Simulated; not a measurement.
Records of electronic-structure calculations.

**CrIn2WN2: relaxing a made-up structure**

Symmetry: Amm2, No. 38, orthorhombic system. The conventional cell has a = 2.841 Å, b = 2.817 Å, c = 22.198 Å, α = 90.00°, β = 90.00°, γ = 90.00°. Nearest to W lie 6 N at 2.15 to 2.16 Å. Nearest to In lie 1 N at 2.62 Å and 4 In at 2.82 to 2.84 Å. Nearest to In lie 4 In at 2.82 to 2.84 Å. Nearest to Cr lie 4 N at 2.08 Å. Nearest to N lie 4 W at 2.15 Å and 1 In at 2.62 Å. Nearest to N lie 4 Cr at 2.08 Å and 2 W at 2.16 Å. Farther neighbours and most contacts between anions are not listed.

| Item | Value |
| --- | --- |
| method | DFT, PBE, plane-wave PAW, files of the set soft_1, scalar-relativistic, ferromagnetic start, cell and ions relaxed at zero pressure; PAW set soft_1 |
| program | unnamed code |
| settings | cutoff 420 eV, 8×8×8 k-mesh, Fermi-Dirac occupations, smearing width 0.05 eV, collinear spin, PAW set soft 1, starting moments 0 0 0 3 0 0 μB |
| cost | 1 run, 15 min in all on 4 threads of Arm Neoverse V1, shared host (the runs of this entry) |
| notes | In doubt: warnings of the run leave room for a lower electronic state, so energies may not be the lowest and differences between runs may mislead. The program’s warnings: earlier solves read negative, negative dielectric reading and seeded moment not kept. Spin-orbit coupling is left out, which can matter for elements this heavy. |
| space group, relaxed | Amm2 |
| conventional cell | a = 2.841, b = 2.817, c = 22.198 Å; α = 90.0°, β = 90.0°, γ = 90.0° |
| volume per atom | 14.81 Å³ (guess 14.88) |
| total moment | 0.00 μB in the cell of 6 atoms |

CrIn2WN2 relaxes to Amm2 with a = 2.841, b = 2.817 and c = 22.198 Å. The guessed volume was near the relaxed one.

[Hosts, paths, dates, database ids (printed as entryN), source tags and the programs' standing remarks are cut or masked in the printed files.]
